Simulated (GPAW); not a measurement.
# Core-hole calculation of the Sn K edge in SnO2 (Cassiterite, P4_2/mnm)

How does the Sn K edge of SnO2 (Cassiterite, P4_2/mnm) move when the bonds are compressed or stretched?

Method: X-ray absorption from dipole matrix elements to empty bands, plane-wave PAW PBE, in GPAW 26.7.0.

### Step 1. The structure

Symmetry: P4_2/mnm, No. 136, tetragonal system. The conventional cell has a = 4.738 Å, b = 4.738 Å, c = 3.187 Å, α = 90.00°, β = 90.00°, γ = 90.00°. Nearest to Sn lie 6 O at 2.05 to 2.06 Å. Nearest to O lie 3 Sn at 2.05 to 2.06 Å. Farther neighbours and most contacts between anions are not listed.

Coordinates:

```cif
data_structure
_symmetry_space_group_name_H-M 'P4_2/mnm'
_symmetry_Int_Tables_number 136
_cell_length_a 4.7380
_cell_length_b 4.7380
_cell_length_c 3.1865
_cell_angle_alpha 90.000
_cell_angle_beta 90.000
_cell_angle_gamma 90.000
_cell_volume 71.53
loop_
_atom_site_label
_atom_site_type_symbol
_atom_site_symmetry_multiplicity
_atom_site_Wyckoff_symbol
_atom_site_fract_x
_atom_site_fract_y
_atom_site_fract_z
_atom_site_occupancy
Sn1 Sn 2 a 0.50000 0.50000 0.50000 1
O1 O 4 f 0.80710 0.19290 0.50000 1
```

### Step 2. The field without a hole

The ground state comes first: it tells whether the system has a gap, which decides how the excited electron is treated.

scf.py reads:

```python
import numpy as np
from ase import Atoms
from ase.parallel import parprint, paropen
from gpaw import GPAW, PW, FermiDirac, Mixer, MixerDif, setup_paths
from gpaw.test import gen
setup_paths.insert(0, '.')
gen('Sn', name='nch1s', xcname='PBE', corehole=(1, 0, 0), write_xml=True)
from gpaw.mpi import world
world.barrier()

atoms = Atoms('Sn2O4',
    cell=[[4.738, 0, 0],
     [0, 4.738, 0],
     [0, 0, 3.1865]],
    scaled_positions=[[0.5, 0.5, 0.5],
     [0, 0, 0],
     [0.8071, 0.1929, 0.5],
     [0.6929, 0.6929, 0],
     [0.1929, 0.8071, 0.5],
     [0.3071, 0.3071, 0]],
    pbc=True)
atoms.calc = calc = GPAW(legacy_gpaw=True, mode=PW(500, force_complex_dtype=True), xc='PBE', setups={0: 'nch1s'},
    kpts={'size': (5, 5, 8), 'gamma': True}, occupations=FermiDirac(0.05),
    charge=0, mixer=Mixer(0.1, 5, 50), maxiter=150,
    convergence={'density': 0.0001, 'eigenstates': 1e-6}, txt='scf.txt')
energy = atoms.get_potential_energy() + calc.get_reference_energy()
ef = calc.get_fermi_level()
out = dict(energy=energy, fermi=ef, forces=atoms.get_forces().tolist())
parprint(f'all-electron energy {energy:.4f} eV, Fermi level {ef:.4f} eV')
ev = np.array([[calc.get_eigenvalues(k, s) for k in range(len(calc.get_ibz_k_points()))] for s in range(calc.get_number_of_spins())])
out['homo'], out['lumo'], out['counts'] = ev[ev < ef].max(), ev[ev > ef].min(), sorted(set((ev < ef).sum((0, 2)).tolist()))
out['filled'] = (ev[:, 0] < ef).sum(1).tolist()
import json
with paropen('out.json', 'w') as f:
    json.dump(out, f)
```

Run with:

```sh
$ OMP_NUM_THREADS=1 mpirun -n 4 gpaw python scf.py
```

Numbers of over 12 decimals in the logs are rounded to 6 here.

What it wrote:

```text
Input parameters:
  convergence: {density: 0.0001,
                eigenstates: 1e-06}
  kpts: {gamma: True,
         size: (5, 5, 8)}
  maxiter: 150
  mixer: {backend: pulay,
          beta: 0.1,
          method: separate,
          nmaxold: 5,
          weight: 50}
  mode: {ecut: 500.0,
         force_complex_dtype: True,
         name: pw}
  occupations: {fixmagmom: False,
                name: fermi-dirac,
                width: 0.05}
  setups: {0: nch1s}
  xc: PBE

Initialize ...

[... PAW data sets ...]

Reference energy: -344184.797227  # eV

Spin-paired calculation

[... convergence settings ...]
Symmetries present (total): 8
  [... symmetry matrices ...]

200 k-points: 5 x 5 x 8 Monkhorst-Pack grid + [0.000000,0.000000,1/16]
45 k-points in the irreducible part of the Brillouin zone
       k-points in crystal coordinates                weights
   0:     0.00000000    0.00000000    0.00000000          1/200
   1:     0.00000000    0.00000000    0.12500000          2/200
   2:     0.00000000    0.00000000    0.25000000          2/200
   3:     0.00000000    0.00000000    0.37500000          2/200
   4:     0.00000000    0.00000000    0.50000000          1/200
   5:     0.20000000   -0.20000000    0.00000000          2/200
   6:     0.20000000   -0.20000000    0.12500000          4/200
   7:     0.20000000   -0.20000000    0.25000000          4/200
   8:     0.20000000   -0.20000000    0.37500000          4/200
   9:     0.20000000   -0.20000000    0.50000000          2/200
          ...
  44:     0.40000000    0.40000000    0.50000000          2/200

Wave functions: Plane wave expansion
  Cutoff energy: 500.000 eV
  Number of coefficients (min, max): 1794, 1843
  Pulay-stress correction: 0.000000 eV/Ang^3 (de/decut=0.000000)
  Using FFTW library
  Wavefunction extrapolation:
    Improved wavefunction reuse through dual PAW basis

Occupation numbers: Fermi-Dirac:
  width: 0.0500  # eV

Eigensolver
   Davidson(niter=2)

Densities:
  Coarse grid: 25*25*18 grid
  Fine grid: 50*50*36 grid
  Total Charge: 0.000000

Density mixing:
  Method: separate
  Backend: pulay
  Linear mixing parameter: 0.1
  old densities: 5
  Width of damping distribution: 1.1
  Damping of long wavelength oscillations: 50

[... Hamiltonian set-up ...]
Number of atoms: 6
Number of atomic orbitals: 34
Number of bands in calculation: 34
Number of valence electrons: 52
Bands to converge: occupied

... initialized

Initializing position-dependent things.

Density initialized from atomic densities
Creating initial wave functions:
  34 bands from LCAO basis set

Positions:
   0 Sn     2.369000    2.369000    1.593250    ( 0.0000,  0.0000,  0.0000)
   1 Sn     0.000000    0.000000    0.000000    ( 0.0000,  0.0000,  0.0000)
   2 O      3.824040    0.913960    1.593250    ( 0.0000,  0.0000,  0.0000)
   3 O      3.282960    3.282960    0.000000    ( 0.0000,  0.0000,  0.0000)
   4 O      0.913960    3.824040    1.593250    ( 0.0000,  0.0000,  0.0000)
   5 O      1.455040    1.455040    0.000000    ( 0.0000,  0.0000,  0.0000)

Unit cell:
           periodic     x           y           z      points  spacing
  1. axis:    yes    4.738000    0.000000    0.000000    25     0.1895
  2. axis:    yes    0.000000    4.738000    0.000000    25     0.1895
  3. axis:    yes    0.000000    0.000000    3.186500    18     0.1770

  Lengths:   4.738000   4.738000   3.186500
  Angles:   90.000000  90.000000  90.000000

Effective grid spacing dv^(1/3) = 0.1853

iter:   1   -42.522437
iter:   2   -39.806279   -0.72  -0.90
iter:   3   -37.054839   -0.45  -1.01
iter:   4   -37.208288   -1.38  -1.40
iter:   5   -37.045275   -2.20  -1.71
iter:   6   -37.046562   -3.75  -2.64
iter:   7   -37.046935c  -4.38  -2.68
iter:   8   -37.045777c  -4.03  -2.81
iter:   9   -37.045740c  -5.78  -3.49
iter:  10   -37.045793c  -5.41  -3.70
iter:  11   -37.045727c  -5.42  -3.45
iter:  12   -37.045726c  -7.04c -4.23c

Converged after 12 iterations.

Dipole moment: (0.000000, 0.000000, -0.000000) |e|*Ang

Energy contributions relative to reference atoms: (reference = -344184.797227)

Kinetic:        +70.717093
Potential:      -59.361816
External:        +0.000000
XC:             -47.894358
Entropy (-ST):   -0.000000
Local:           -0.506644
SIC:             +0.000000
--------------------------
Free energy:    -37.045726
Extrapolated:   -37.045726

Showing only first 2 kpts
 Kpt  Band  Eigenvalues  Occupancy
  0    24      5.30492    2.00000
  0    25      6.07938    2.00000
  0    26      7.36277    0.00001
  0    27     12.27087    0.00000

  1    24      5.35290    2.00000
  1    25      5.95269    2.00000
  1    26      8.32625    0.00000
  1    27     12.59197    0.00000

Fermi level: 6.72820

Gap: 1.283 eV
Transition (v -> c):
  (s=0, k=0, n=25, [0.00, 0.00, 0.00]) -> (s=0, k=0, n=26, [0.00, 0.00, 0.00])
No difference between direct/indirect transitions

Forces in eV/Ang:
  0 Sn    0.00000    0.00000    0.00000
  1 Sn    0.00000    0.00000    0.00000
  2 O    -0.18928    0.18928    0.00000
  3 O     0.11823    0.11823    0.00000
  4 O     0.18928   -0.18928    0.00000
  5 O    -0.11823   -0.11823    0.00000
Scalar-relativistic atomic PBE calculation for Sn (Tin, Z=50)
Core hole in 1s state (1s occupation: 2.0)
750 radial gridpoints.
|------------------------------------------------|
|------------------------------------------------|
[... the atom generator's iteration count ...]

Energy contributions:
-------------------------
Kinetic:    +6440.854064
XC:          -164.725627
Potential: -12450.407636
-------------------------
Total:      -6174.279199

state      eigenvalue         ekin         rmax
-----------------------------------------------
1s^2.0 : -1064.982022  1355.934690        0.019
2s^2.0 :  -160.831038   281.784677        0.106
2p^6.0 :  -144.506317   267.129968        0.085
3s^2.0 :   -31.037448    80.267676        0.308
3p^6.0 :   -25.683406    74.419776        0.301
3d^10.0:   -17.399120    67.590768        0.251
4s^2.0 :    -4.917056    21.418916        0.746
4p^6.0 :    -3.297046    18.128568        0.788
4d^10.0:    -0.949780    11.976710        0.887
5s^2.0 :    -0.387254     2.728790        2.015
5p^2.0 :    -0.135833     1.419953        2.560
-----------------------------------------------
(units: Bohr and Hartree)

Generating PAW setup
Kinetic energy of the core from tauc = 6494.260234185696
Cutoffs:
rc(s)=2.270
rc(p)=2.400
rc(d)=2.240
rc(vbar)=2.250
rc(comp)=2.260
rc(nct)=2.400

Kinetic energy of the core states: 6312.789480
Charge: 0.0
Core electrons: 36.0
Valence electrons: 14.0
Pseudo-core charge: 0.322787
Shape function alpha=1.958
Pseudo-electron charge 6.788463
state    eigenvalue         norm
--------------------------------
5s(2) :    -0.387254     1.147469
*s    :     0.612746
5p(2) :    -0.135833     1.023022
*p    :     0.864167
4d(10):    -0.949780     0.212469
*d    :     0.050220
--------------------------------

Diagonalizing with gridspacing h=0.050

state   all-electron     PAW
-------------------------------
5s:      -0.387254    -0.387773
5p:      -0.135833    -0.136448
4d:      -0.949780    -0.950687
*f:                    0.064549
-------------------------------
all-electron energy -344221.8430 eV, Fermi level 6.7282 eV
```

It took 13 s on 4 MPI ranks of Arm Neoverse V2, shared host; peak memory 0.21 GiB.

The mesh shows a gap of 1.28 eV, so the hole is first treated in a charged cell, without the excited electron.

### Step 3. Supercell without a hole, the energy reference

The photon energy needs a difference of total energies, so the cell and mesh of the coming hole run are first run without a hole.

Changes to scf.py since step 2:

```diff
@@ -10,15 +10,21 @@
 
-atoms = Atoms('Sn2O4',
-    cell=[[4.738, 0, 0],
-     [0, 4.738, 0],
-     [0, 0, 3.1865]],
-    scaled_positions=[[0.5, 0.5, 0.5],
+atoms = Atoms('Sn4O8',
+    cell=[[4.738, 0, 3.1865],
+     [0, 4.738, 3.1865],
+     [0, -4.738, 3.1865]],
+    scaled_positions=[[0.5, 0.25, 0.75],
+     [0.5, 0.75, 0.25],
      [0, 0, 0],
-     [0.8071, 0.1929, 0.5],
-     [0.6929, 0.6929, 0],
-     [0.1929, 0.8071, 0.5],
-     [0.3071, 0.3071, 0]],
+     [0, 0.5, 0.5],
+     [0.8071, 0.9429, 0.75],
+     [0.8071, 0.4429, 0.25],
+     [0.6929, 0, 0.3071],
+     [0.6929, 0.5, 0.8071],
+     [0.1929, 0.5571, 0.75],
+     [0.1929, 0.0571, 0.25],
+     [0.3071, 0, 0.6929],
+     [0.3071, 0.5, 0.1929]],
     pbc=True)
 atoms.calc = calc = GPAW(legacy_gpaw=True, mode=PW(500, force_complex_dtype=True), xc='PBE', setups={0: 'nch1s'},
-    kpts={'size': (5, 5, 8), 'gamma': True}, occupations=FermiDirac(0.05),
+    kpts={'size': (4, 4, 4), 'gamma': True}, occupations=FermiDirac(0.02),
     charge=0, mixer=Mixer(0.1, 5, 50), maxiter=150,
```

What it wrote:

```text
Input parameters:
  convergence: {density: 0.0001,
                eigenstates: 1e-06}
  kpts: {gamma: True,
         size: (4, 4, 4)}
  maxiter: 150
  mixer: {backend: pulay,
          beta: 0.1,
          method: separate,
          nmaxold: 5,
          weight: 50}
  mode: {ecut: 500.0,
         force_complex_dtype: True,
         name: pw}
  occupations: {fixmagmom: False,
                name: fermi-dirac,
[...]
*s    :     0.612746
5p(2) :    -0.135833     1.023022
*p    :     0.864167
4d(10):    -0.949780     0.212469
*d    :     0.050220
--------------------------------

Diagonalizing with gridspacing h=0.050

state   all-electron     PAW
-------------------------------
5s:      -0.387254    -0.387773
5p:      -0.135833    -0.136448
4d:      -0.949780    -0.950687
*f:                    0.064549
-------------------------------
all-electron energy -688443.6872 eV, Fermi level 6.8907 eV
[key lines of the parts left out:]
Converged after 16 iterations.
Dipole moment: (0.000000, -0.000012, -0.000020) |e|*Ang
Free energy:    -74.094188
Fermi level: 6.89067
```

Run time: 34 s. Hardware: 4 MPI ranks; peak memory 0.27 GiB.

Reference energy: -688443.687 eV with the cores included.

(Continued in part 2 of 3.)

[Banner, clock and machine lines of the logs are left out without a mark of their own.]

[Logs are printed without paths, hosts, clocks, repeated set-up lines and the standing remarks that a program may print on its own settings, such as how far it seeks lower states.]

[Hosts, paths, dates, database ids (printed as entryN), source tags and the programs' standing remarks are cut or masked in the printed files.]

[Lists of maxima count a maximum above −3 eV only where it reaches 4 % of the highest in the window and stands out from its surroundings by 2 % of it (1.5 % where it reaches 55 %); shoulders and weaker maxima are passed over, and of the rest the first, up to two pre-edge ones and the few strongest are named.]
